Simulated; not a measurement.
**Electron–phonon scattering in ZnGaMo in the AlB2 type**

Aim: how strongly do electrons couple to phonons in ZnGaMo in the AlB2 type, and what resistivity does that give?

Calculated with an electronic-structure code; DFT PBEsol, scalar-relativistic, plane waves, PAW; PAW set soft_1.

The structure was built from a prototype and need not be the compound's stable phase.

## (1) The starting structure

It takes space group P-6m2 (No. 187, hexagonal). The conventional cell has a = 3.812 Å, b = 3.812 Å, c = 4.002 Å, α = 90.00°, β = 90.00°, γ = 120.00°. Nearest to Mo lie 6 Ga at 2.97 Å and 6 Zn at 2.97 Å. Nearest to Ga lie 3 Zn at 2.20 Å and 6 Mo at 2.97 Å. Nearest to Zn lie 3 Ga at 2.20 Å and 6 Mo at 2.97 Å. Farther neighbours are not listed.

## (2) Rough relaxation

Large forces or a large pressure at the start call for a first relaxation with loose thresholds.

input.yaml

```yaml
crystal:
  lattice:
    - [3.81157, 0.0, 0.0]
    - [-1.90579, 3.30092, 0.0]
    - [0.0, 0.0, 4.00215]
  atoms:
    - { symbol: Mo, position: [0.0, 0.0, 0.0] }
    - { symbol: Ga, position: [0.33333333, 0.66666667, 0.5] }
    - { symbol: Zn, position: [0.66666667, 0.33333333, 0.5] }
kpoints:
  mp_grid: { grid: [6, 6, 6] }
hamiltonian:
  xc: pbesol
  pseudopotentials: { kind: paw, paw: { folder: soft_1 }, xc_functional: pbe }
scf:
  occupations: { method: gaussian, width: 0.1 }
output:
  forces: true
  stress: true
  eigenvalues: true
relax:
  adjacent_minimum: "off"
  f_tol: 0.05
  max_steps: 80
  cell: { stress_tol: 0.5 }
```

On the command line:

```bash
> dft run input.yaml --threads 4 --pin off --max-ram 12288MiB --backend cpu --events-out ev --progress --plain --runs-dir out
```

Numbers of over 12 decimals in the logs are rounded to 6 here.

What it wrote:

```text
The last accepted step is kept in <dir> (removed where the run ends without a failure and the disk answers)
Engine: dft, aarch64-unknown-linux-gnu
Pseudopotentials: kind: paw
Pseudopotential: Mo, paw, valence charge 14, recommended cutoff 420 eV (normal), soft_1/Mo.paw
Pseudopotential: Ga, paw, valence charge 13, recommended cutoff 420 eV (normal), soft_1/Ga.paw
Pseudopotential: Zn, paw, valence charge 12, recommended cutoff 420 eV (normal), soft_1/Zn.paw
Functional definition: PBEsol
  exchange = pbesol_x
  correlation = pbesol_c
Crystal: 3 atoms, lattice volume = 50.354 Å³
Basis set: ecut = 420 eV, 985 PW (Γ), exchange–correlation on 54×54×54 points (8 copies of the dense FFT grid, shifted against one another)
Bands: 24, of which v1, the nominal top of the filled ones, is band 20 counted from 1 (19 counted from 0)
Symmetry: 12 space group operations
Space group: P-6m2 (ITA 187), of the structure as read, at distance tolerance 3.7e-5 Å
k-points: 28 of 216 (time reversal used)
Non-local potential: Mo, projectors of the file, l = 0: 3, l = 1: 2, l = 2: 2, l = 3: 1
Non-local potential: Ga, projectors of the file, l = 0: 2, l = 1: 2, l = 2: 3, l = 3: 1
Non-local potential: Zn, projectors of the file, l = 0: 2, l = 1: 2, l = 2: 3, l = 3: 1
PAW form: soft (Blöchl's): semilocal exchange-correlation on the pseudo side does not see the compensation charge
PAW frozen core: Mo, regenerated for the run's functional, and the local potential with it (the file was generated under x = pbe(κ = 0.804, μ = 0.219515), c = pbe(β = 0.066725))
PAW frozen core: Ga, regenerated for the run's functional, and the local potential with it (the file was generated under x = pbe(κ = 0.804, μ = 0.219515), c = pbe(β = 0.066725))
PAW frozen core: Zn, regenerated for the run's functional, and the local potential with it (the file was generated under x = pbe(κ = 0.804, μ = 0.219515), c = pbe(β = 0.066725))
PAW one-centre angular grid: Mo, 590 points (default); XC on 64 Gauss nodes
PAW one-centre angular grid: Ga, 590 points (default); XC on 64 Gauss nodes
PAW one-centre angular grid: Zn, 590 points (default); XC on 64 Gauss nodes
Initial density: superposition of atomic densities (chi_scale 0.1, normalization cell, long waves kept (reshape's long-wave potential 0.00 eV rms))
Initial wavefunctions: pseudopotential atomic-orbital guess
Functional: x = pbesol(κ = 0.804, μ = 0.123457), c = pbesol(β = 0.046)
SCF iter   1: F=—  HF=-11922.438067 eV  |F-HF|=—  |Δ(HF+E_count)|=         —  Δρ=1.17e-1  dr2=1.41e1  ethr=3.10e-3  ⟨swp⟩=4.9  Hψ=2863  notcnv=0
preconditioner: auto → Kerker (q_TF=auto, 2.615 Å⁻¹)  [metal: Δε(μ)=0.035 eV  Ē_g=12.139 eV  σ=0.100 eV  W_gap=0.19  n_scr=20 (ndim 8)  ℏωp=29.1 eV  f_vac=0.000  D(μ)=2.99/eV (n_scr^D=22)]
SCF iter   2: F=—  HF=-11919.670313 eV  |F-HF|=—  |Δ(HF+E_count)|=    2.77e0  Δρ=3.66e-2  dr2=1.04e0  ethr=3.10e-3  ⟨swp⟩=3.0  Hψ=1611  notcnv=0  defer=8
SCF iter   3: F=—  HF=-11919.503844 eV  |F-HF|=—  |Δ(HF+E_count)|=   1.66e-1  Δρ=1.48e-2  dr2=4.85e-2  ethr=2.66e-3  ⟨swp⟩=2.2  Hψ=1037  notcnv=0  defer=2
SCF iter   4: F=—  HF=-11919.520073 eV  |F-HF|=—  |Δ(HF+E_count)|=   1.62e-2  Δρ=7.78e-3  dr2=2.07e-2  ethr=1.24e-4  ⟨swp⟩=2.0  Hψ=1320  notcnv=0  defer=2
SCF iter   5: F=—  HF=-11919.506130 eV  |F-HF|=—  |Δ(HF+E_count)|=   1.39e-2  Δρ=2.74e-3  dr2=6.07e-3  ethr=5.31e-5  ⟨swp⟩=2.0  Hψ=1210  notcnv=0  defer=2
SCF iter   6: F=—  HF=-11919.505667 eV  |F-HF|=—  |Δ(HF+E_count)|=   4.63e-4  Δρ=1.11e-3  dr2=8.46e-4  ethr=1.56e-5  ⟨swp⟩=2.9  Hψ=1424  notcnv=0  defer=1
SCF iter   7: F=—  HF=-11919.505526 eV  |F-HF|=—  |Δ(HF+E_count)|=   1.42e-4  Δρ=8.46e-4  dr2=5.26e-4  ethr=2.17e-6  ⟨swp⟩=2.0  Hψ=977  notcnv=0  defer=1
SCF iter   8: F=—  HF=-11919.505447 eV  |F-HF|=—  |Δ(HF+E_count)|=   7.85e-5  Δρ=3.58e-4  dr2=1.34e-4  ethr=1.35e-6  ⟨swp⟩=2.4  Hψ=1181  notcnv=0  defer=1
SCF iter   9: F=—  HF=-11919.505425 eV  |F-HF|=—  |Δ(HF+E_count)|=   2.18e-5  Δρ=8.48e-5  dr2=7.43e-6  ethr=3.44e-7  ⟨swp⟩=2.0  Hψ=733  notcnv=0  defer=1
SCF iter  10: F=—  HF=-11919.505446 eV  |F-HF|=—  |Δ(HF+E_count)|=   2.10e-5  Δρ=2.48e-5  dr2=6.18e-7  ethr=1.90e-8  ⟨swp⟩=1.9  Hψ=750  notcnv=0  defer=1
SCF iter  11: F=-11919.505446 eV  HF=-11919.505446 eV  |F-HF|=1.17e-8  |Δ(HF+E_count)|=   1.05e-7  Δρ=5.65e-6  dr2=1.86e-8  ethr=2.56e-10  ⟨swp⟩=4.7  Hψ=2444  notcnv=0
SCF 1 converged in 11 iterations: F = -11919.505446 eV  dr2 = 1.86e-8
  greatest PAW one-centre occupation: 0.998 electrons in one spin orbital (limit 2), on the Mo atom at site 0 (counted from 0), in its partial waves of l = 0
relax step   1: F+E_penalty+E_count = -11919.50544620 eV  Δ(F+E_penalty+E_count) = +0.000e0 eV  max|allowed force component| = 9.252e-17 eV/Å  Δτ_max = 0.0000 Å  P = -8.314 GPa  Ω = 50.354 Å³  (11 SCF iters, dr2 threshold 1.00e-7 eV, accepted)
Crystal: 3 atoms, lattice volume = 48.330 Å³
Basis set: ecut = 420 eV, 913 PW (Γ), exchange–correlation on 54×54×54 points (8 copies of the dense FFT grid, shifted against one another)
Initial density: handed on by an earlier stage of this run
Initial wavefunctions: those handed on with the density
iter 1 solved again at ethr=1.21e-5 eV; its pass at ethr=3.10e-3 eV (dr2=4.73e-3 eV) is discarded
SCF iter   1: F=—  HF=-11919.983878 eV  |F-HF|=—  |Δ(HF+E_count)|=         —  Δρ=4.22e-3  dr2=4.62e-3  ethr=1.21e-5  ⟨swp⟩=1.3  Hψ=4157  notcnv=0
preconditioner: auto → Kerker (q_TF=auto, 2.632 Å⁻¹)  [metal: Δε(μ)=0.077 eV  Ē_g=11.055 eV  σ=0.100 eV  W_gap=0.40  n_scr=20 (ndim 8)  ℏωp=29.7 eV  f_vac=0.000  D(μ)=1.77/eV (n_scr^D=20)]
SCF iter   2: F=—  HF=-11919.983582 eV  |F-HF|=—  |Δ(HF+E_count)|=   2.96e-4  Δρ=2.51e-3  dr2=1.50e-3  ethr=1.19e-5  ⟨swp⟩=1.5  Hψ=798  notcnv=0
SCF iter   3: F=—  HF=-11919.983700 eV  |F-HF|=—  |Δ(HF+E_count)|=   1.17e-4  Δρ=1.12e-3  dr2=3.89e-4  ethr=3.84e-6  ⟨swp⟩=2.0  Hψ=842  notcnv=0
SCF iter   4: F=—  HF=-11919.983533 eV  |F-HF|=—  |Δ(HF+E_count)|=   1.67e-4  Δρ=4.51e-4  dr2=5.45e-5  ethr=9.97e-7  ⟨swp⟩=2.0  Hψ=1090  notcnv=0
SCF iter   5: F=—  HF=-11919.983524 eV  |F-HF|=—  |Δ(HF+E_count)|=   8.51e-6  Δρ=1.65e-4  dr2=8.69e-6  ethr=1.40e-7  ⟨swp⟩=2.0  Hψ=845  notcnv=0
SCF iter   6: F=—  HF=-11919.983523 eV  |F-HF|=—  |Δ(HF+E_count)|=   1.54e-6  Δρ=3.15e-5  dr2=4.11e-7  ethr=2.23e-8  ⟨swp⟩=2.0  Hψ=1077  notcnv=0
SCF iter   7: F=-11919.983522 eV  HF=-11919.983523 eV  |F-HF|=1.77e-7  |Δ(HF+E_count)|=   3.74e-8  Δρ=2.16e-5  dr2=1.75e-7  ethr=7.69e-10  ⟨swp⟩=6.2  Hψ=3277  notcnv=0
SCF 2 converged in 7 iterations: F = -11919.983522 eV  dr2 = 1.75e-7
[...]
[... from here on, the SCF cycles and remarks between the steps are left out ...]
relax step   4: F+E_penalty+E_count = -11920.73942017 eV  Δ(F+E_penalty+E_count) = -3.364e-1 eV  max|allowed force component| = 2.850e-17 eV/Å  Δτ_max = 0.0000 Å  P = -1.870 GPa  Ω = 45.017 Å³  energy of the carried Pulay correction = +1.485e-3 eV  (8 SCF iters, dr2 threshold 3.00e-7 eV, accepted)
relax step   5: F+E_penalty+E_count = -11920.99419385 eV  Δ(F+E_penalty+E_count) = -2.548e-1 eV  max|allowed force component| = 5.551e-17 eV/Å  Δτ_max = 0.0000 Å  P = -1.455 GPa  Ω = 44.193 Å³  energy of the carried Pulay correction = +1.724e-3 eV  (8 SCF iters, dr2 threshold 3.00e-7 eV, accepted)
relax step   6: F+E_penalty+E_count = -11921.17561108 eV  Δ(F+E_penalty+E_count) = -1.814e-1 eV  max|allowed force component| = 1.079e-16 eV/Å  Δτ_max = 0.0000 Å  P = +2.495 GPa  Ω = 42.717 Å³  energy of the carried Pulay correction = +2.171e-3 eV  (6 SCF iters, dr2 threshold 3.00e-7 eV, accepted)
relax step   7: F+E_penalty+E_count = -11921.43587620 eV  Δ(F+E_penalty+E_count) = -2.603e-1 eV  max|allowed force component| = 6.014e-17 eV/Å  Δτ_max = 0.0000 Å  P = +3.048 GPa  Ω = 42.152 Å³  energy of the carried Pulay correction = +2.339e-3 eV  (6 SCF iters, dr2 threshold 3.00e-7 eV, accepted)
relax step   8: F+E_penalty+E_count = -11921.47859661 eV  Δ(F+E_penalty+E_count) = -4.272e-2 eV  max|allowed force component| = 2.313e-17 eV/Å  Δτ_max = 0.0000 Å  P = -0.058 GPa  Ω = 42.895 Å³  energy of the carried Pulay correction = +2.091e-3 eV  (6 SCF iters, dr2 threshold 3.00e-7 eV, accepted)
relax step   9: F+E_penalty+E_count = -11921.50077779 eV  Δ(F+E_penalty+E_count) = -2.218e-2 eV  max|allowed force component| = 6.014e-17 eV/Å  Δτ_max = 0.0000 Å  P = -3.364 GPa  Ω = 43.647 Å³  energy of the carried Pulay correction = +1.863e-3 eV  (6 SCF iters, dr2 threshold 3.00e-7 eV, accepted)
relax step  10: F+E_penalty+E_count = -11921.51201061 eV  Δ(F+E_penalty+E_count) = -1.123e-2 eV  max|allowed force component| = 6.630e-17 eV/Å  Δτ_max = 0.0000 Å  P = +0.320 GPa  Ω = 42.718 Å³  energy of the carried Pulay correction = +2.151e-3 eV  (6 SCF iters, dr2 threshold 3.00e-7 eV, accepted)
relax step  11: F+E_penalty+E_count = -11921.51608289 eV  Δ(F+E_penalty+E_count) = -4.072e-3 eV  max|allowed force component| = 6.476e-17 eV/Å  Δτ_max = 0.0000 Å  P = +0.583 GPa  Ω = 42.718 Å³  stress off target by 7.57e-1 GPa  SCF on the basis re-selected at this cell (its energy is not comparable with the rows above)  (6 SCF iters)
relax step  12: F+E_penalty+E_count = -11921.51643938 eV  Δ(F+E_penalty+E_count) = -3.565e-4 eV  max|allowed force component| = 8.789e-17 eV/Å  Δτ_max = 0.0000 Å  P = +0.025 GPa  Ω = 42.860 Å³  energy of the carried Pulay correction = -5.330e-5 eV  (6 SCF iters, dr2 threshold 3.00e-7 eV, accepted)
iter 1 solved again at ethr=2.71e-7 eV; its pass at ethr=3.10e-3 eV (dr2=1.06e-4 eV) is discarded
SCF iter   1: F=—  HF=-11921.516487 eV  |F-HF|=—  |Δ(HF+E_count)|=         —  Δρ=7.59e-5  dr2=5.81e-8  ethr=2.71e-7  ⟨swp⟩=2.9  Hψ=4618  notcnv=0
eigensolver tolerance schedule: the retry pair's looser diagonalisation over-reported the residual by 1816.51 of it (diagonalisation noise at 0.19 of the residual, at the tolerance the schedule requests for it); recorded, not acted on — ethr = c·dr2/N_el stays at c = 1.0e-1
preconditioner: auto → none  [metal: Δε(μ)=0.051 eV  Ē_g=11.564 eV  σ=0.100 eV  W_gap=0.27  n_scr=8 (ndim 8)  ℏωp=31.6 eV  f_vac=0.000  D(μ)=2.10/eV (n_scr^D=26)]
SCF iter   2: F=—  HF=-11921.516484 eV  |F-HF|=—  |Δ(HF+E_count)|=   3.41e-6  Δρ=3.84e-5  dr2=2.09e-8  ethr=1.49e-10  ⟨swp⟩=2.3  Hψ=1214  notcnv=0
SCF iter   3: F=—  HF=-11921.516484 eV  |F-HF|=—  |Δ(HF+E_count)|=   5.58e-8  Δρ=7.45e-6  dr2=1.27e-8  ethr=5.35e-11  ⟨swp⟩=2.0  Hψ=942  notcnv=0
iter 4 did not close the SCF: its close was put off for the readings that it lacked (scf_convergence_deferred on its scf_iter line)
SCF iter   4: F=-11921.516484 eV  HF=-11921.516484 eV  |F-HF|=9.82e-11  |Δ(HF+E_count)|=   5.11e-9  Δρ=8.05e-7  dr2=8.88e-11  ethr=3.25e-11  ⟨swp⟩=2.0  Hψ=895  notcnv=0
iter 5 did not close the SCF: its close was put off for the readings that it lacked (scf_convergence_deferred on its scf_iter line)
SCF iter   5: F=-11921.516484 eV  HF=-11921.516484 eV  |F-HF|=1.27e-11  |Δ(HF+E_count)|=  4.37e-11  Δρ=3.30e-7  dr2=6.17e-12  ethr=1.00e-12  ⟨swp⟩=1.6  Hψ=701  notcnv=0
SCF iter   6: F=-11921.516484 eV  HF=-11921.516484 eV  |F-HF|=3.64e-12  |Δ(HF+E_count)|=  3.64e-12  Δρ=7.30e-8  dr2=3.23e-13  ethr=1.00e-12  ⟨swp⟩=2.3  Hψ=1866  notcnv=0
SCF 13 converged in 6 iterations: F = -11921.516484 eV  dr2 = 3.23e-13
relax step  13: F+E_penalty+E_count = -11921.51648375 eV  Δ(F+E_penalty+E_count) = -4.437e-5 eV  max|allowed force component| = 1.049e-16 eV/Å  Δτ_max = 0.0000 Å  P = +0.025 GPa  Ω = 42.860 Å³  stress off target by 4.57e-2 GPa  SCF on the basis re-selected at this cell (its energy is not comparable with the rows above)  (6 SCF iters)
basis re-selected at this cell: Δ(F+E_penalty+E_count) = -4.437e-5 eV, ΔP = -0.000 GPa vs the last step (what re-selecting the basis moved, of the pressure what is left beyond the Pulay correction that the steps carried, after the strain that the cell walked since its last selection, with what the two solves' SCF thresholds leave and, on support functions, any second-order correction that the steps lacked; it is no m [...]
SCF converged after 6 iterations
Free energy (F): -11921.516484 eV
Harris-Foulkes:  -11921.516484 eV  (|F-HF|=3.64e-12)
Internal energy: -11921.505984 eV  (E = F + TS)
E sigma→0 (E₀):  -11921.511234 eV
Entropy (-TS):   -0.010500 eV (-3.500 meV/atom)
Fermi energy:    15.817962 eV
--- Per-component energies (eV) ---
  E_band       = 30.228449
  E_kinetic    = 685.812344
  E_local      = -3496.227781  (includes V_loc(G=0)·N_el)
  E_nonlocal   = 876.994777
  E_hartree    = 1639.247102
  E_xc         = -318.022419
  E_vxc        = -329.599385  (∫ρ·V_xc dr)
  E_paw        = -6964.866874  (= ΣΔE_a)
  E_vpaw       = -985.245237  (= ΣTr[D̂ρ^β])
  E_aug_tail   = -0.000452  (compensation charges beyond the density's cutoff)
  E_ewald      = -4346.312315
  E_core_change = 1.869635  (= ΣΔE_core)
  E_smearing   = -0.010500  (= −TS)
  E_closure    = 0.000000  (closes the sum)
  Σ components = -11921.516484   (vs F -11921.516484, Δ=0.00e0)
--- Forces (eV/Å), atoms counted from 1 ---
  atom   1  Mo    -0.00000000     0.00000000    -0.00000000
  atom   2  Ga    -0.00000000    -0.00000000    -0.00000000
  atom   3  Zn     0.00000000    -0.00000000     0.00000000
  max |Σ_I F_I| component: 7.40e-17 eV/Å
--- Stress (GPa, compression-positive) ---
        0.045709      -0.000000       0.000000
       -0.000000       0.045709      -0.000000
        0.000000      -0.000000      -0.017235
  P = ⅓ Tr σ = 0.0247 GPa (0.247 kbar)
--- Band table (eV; the first three rows and the last of 28) ---
  k-point 0: bands = [... 16 lower, 12.3555, 12.9698, 16.0236, 17.8333, 17.8333, 18.7995, 18.7995, 21.5780]
  k-point 1: bands = [... 16 lower, 12.9476, 13.9147, 15.8751, 15.8751, 16.4383, 20.8610, 20.8946, 20.8946]
  k-point 2: bands = [... 16 lower, 14.1995, 14.1995, 14.4496, 14.4496, 17.7560, 19.2110, 19.9730, 19.9730]
  k-point 27: bands = [... 16 lower, 12.9269, 13.9037, 15.1496, 16.8529, 17.8179, 17.8731, 17.8776, 18.9538]
--- Relaxed structure (11 steps of the walk, 11 accepted, 2 SCFs on fresh bases) ---
  F+E_penalty+E_count = -11921.51648375 eV   max|allowed force component| = 1.049e-16 eV/Å   (the final SCF, on the basis selected at the relaxed cell)
  cell:  # Å, volume = 42.8597 Å³
    - [4.273716, 3.2367627635943768e-6, 0.0]
    - [-2.136861, 3.701145, 0.0]
    - [0.0, 0.0, 2.709610]
  atoms:
    - { symbol: Mo, position: [0, 0, 0.0] }
    - { symbol: Ga, position: [0.333333, 0.666667, 0.5] }
    - { symbol: Zn, position: [0.666667, 0.333333, 0.5] }
```

It took 18 s on 4 threads of Arm Neoverse V2, shared host; peak memory 0.4 GiB; 64 s of CPU time.

Step by step:

| step | energy less that of the first step (eV) | largest force component (eV/Å) | pressure (GPa) | volume (Å³) |
| --- | --- | --- | --- | --- |
| 1 | 0.0000 | 0.0000 | -8.31 | 50.35 |
| 2 | -0.4781 | 0.0000 | -6.30 | 48.33 |
| 3 | -0.8976 | 0.0000 | -4.33 | 46.62 |
| 4 | -1.2340 | 0.0000 | -1.87 | 45.02 |
| 5 | -1.4887 | 0.0000 | -1.45 | 44.19 |
| 6 | -1.6702 | 0.0000 | 2.49 | 42.72 |
| 7 | -1.9304 | 0.0000 | 3.05 | 42.15 |
| 8 | -1.9732 | 0.0000 | -0.06 | 42.90 |
| 9 | -1.9953 | 0.0000 | -3.36 | 43.65 |
| 10 | -2.0066 | 0.0000 | 0.32 | 42.72 |
| 11* | -2.0106 | 0.0000 | 0.58 | 42.72 |
| 12 | -2.0110 | 0.0000 | 0.02 | 42.86 |
| 13* | -2.0110 | 0.0000 | 0.02 | 42.86 |

Relaxation steps marked * repeat the geometry before them on a plane-wave basis chosen anew for their cell, so energy and pressure can jump there.

Forces are held to the 12 operations that the run works with; a distortion that breaks them can't arise in this run.

| cell as run | before | after | change |
| --- | --- | --- | --- |
| a (Å) | 3.812 | 4.274 | +12.1 % |
| b (Å) | 3.812 | 4.274 | +12.1 % |
| c (Å) | 4.002 | 2.710 | -32.3 % |
| volume (Å³/atom) | 16.78 | 14.29 | -14.9 % |

Final coordinates:

```cif
data_structure
_symmetry_space_group_name_H-M 'P 1'
_symmetry_Int_Tables_number 1
_cell_length_a 4.2737
_cell_length_b 4.2737
_cell_length_c 2.7096
_cell_angle_alpha 90.000
_cell_angle_beta 90.000
_cell_angle_gamma 120.000
_cell_volume 42.86
loop_
_atom_site_label
_atom_site_type_symbol
_atom_site_fract_x
_atom_site_fract_y
_atom_site_fract_z
_atom_site_occupancy
Mo1 Mo 0.00000 0.00000 0.00000 1
Ga2 Ga 0.33333 0.66667 0.50000 1
Zn3 Zn 0.66667 0.33333 0.50000 1
```

This step gave:

```
pressure          : 0.02473 GPa
volume per atom   : 14.29 Å³/atom
metallic on mesh  : yes
gap on the k-mesh : 0 eV
```

The largest force is now zero by symmetry and the largest stress component 0.046 GPa.

## (3) Relaxation

The structure is brought to rest under this functional.

input.yaml, the sections that differ from step 2:

```yaml
crystal:
  lattice:
    - [4.2737156774, 3.2368e-06, 0.0]
    - [-2.1368606418, 3.7011447268, 0.0]
    - [0.0, 0.0, 2.7096102428]
  atoms:
    - { symbol: Mo, position: [0.0, 0.0, 0.0] }
    - { symbol: Ga, position: [0.3333333333, 0.6666666667, 0.5] }
    - { symbol: Zn, position: [0.6666666667, 0.3333333333, 0.5] }
kpoints:
  mp_grid: { grid: [9, 9, 10] }
relax:
  adjacent_minimum: "off"
  f_tol: 0.005
  max_steps: 80
  cell: { stress_tol: 0.05 }
# hamiltonian, scf, output: as in step 2
```

What it wrote:

```text
[the first part of the log is left out]
  E_paw        = -6964.841557  (= ΣΔE_a)
  E_vpaw       = -985.182640  (= ΣTr[D̂ρ^β])
  E_aug_tail   = -0.000450  (compensation charges beyond the density's cutoff)
  E_ewald      = -4346.919630
  E_core_change = 1.869635  (= ΣΔE_core)
  E_smearing   = -0.008396  (= −TS)
  E_closure    = -0.000000  (closes the sum)
  Σ components = -11921.529582   (vs F -11921.529582, Δ=0.00e0)
[...]
--- Stress (GPa, compression-positive) ---
       -0.000436       0.000000       0.000000
        0.000000      -0.000436       0.000000
        0.000000       0.000000       0.000841
  P = ⅓ Tr σ = -0.0000 GPa (-0.000 kbar)
--- Band table (eV; the first three rows and the last of 72) ---
[...]
--- Relaxed structure (4 steps of the walk, 4 accepted, 1 SCFs on fresh bases) ---
[...]
cell:  # Å, volume = 42.8467 Å³
    - [4.276784, 3.239094461841578e-6, 0.0]
    - [-2.138395, 3.703802, 0.0]
    - [0.0, 0.0, 2.704908]
  atoms:
    - { symbol: Mo, position: [0, 0, 0.0] }
    - { symbol: Ga, position: [0.333333, 0.666667, 0.5] }
    - { symbol: Zn, position: [0.666667, 0.333333, 0.5] }
```

The job ended after 12 s (4 threads; peak memory 0.45 GiB; 46 s of CPU time).

Relaxation path:

| step | energy less that of the first step (eV) | largest force component (eV/Å) | pressure (GPa) | volume (Å³) |
| --- | --- | --- | --- | --- |
| 1 | 0.0000 | 0.0000 | -0.07 | 42.86 |
| 2 | -0.0001 | 0.0000 | 0.12 | 42.82 |
| 3 | -0.0001 | 0.0000 | -0.06 | 42.86 |
| 4 | -0.0001 | 0.0000 | 0.00 | 42.85 |
| 5 | -0.0001 | 0.0000 | 0.00 | 42.85 |

The log counts 1 steps on a newly chosen plane-wave basis, not all of them marked here; energy and pressure can jump at such steps.

| conventional cell, symmetrised | before | after | change |
| --- | --- | --- | --- |
| a (Å) | 4.274 | 4.277 | +0.1 % |
| b (Å) | 4.274 | 4.277 | +0.1 % |
| c (Å) | 2.710 | 2.705 | -0.2 % |
| volume (Å³/atom) | 14.29 | 14.28 | -0.0 % |

The relaxed structure:

```xyz
3
Lattice="4.2768 0.0000 0.0000 -2.1384 3.7038 0.0000 0.0000 0.0000 2.7049" Properties=species:S:1:pos:R:3 pbc="T T T"
Mo    0.0000    0.0000    0.0000
Ga    0.0000    2.4692    1.3525
Zn    2.1384    1.2346    1.3525
```

This step gave:

```yaml
pressure: -1.04e-5 GPa
volume_per_atom: 14.28 Å³/atom
```

The largest force is now zero by symmetry and the largest stress component 8.4e-4 GPa.

[end of part 1 of 4]

[Logs are printed without paths, hosts, clocks, repeated set-up lines and the standing remarks that a program may print on its own settings, such as how far it seeks lower states.]

[Hosts, paths, dates, database ids (printed as entryN), source tags and the programs' standing remarks are cut or masked in the printed files.]
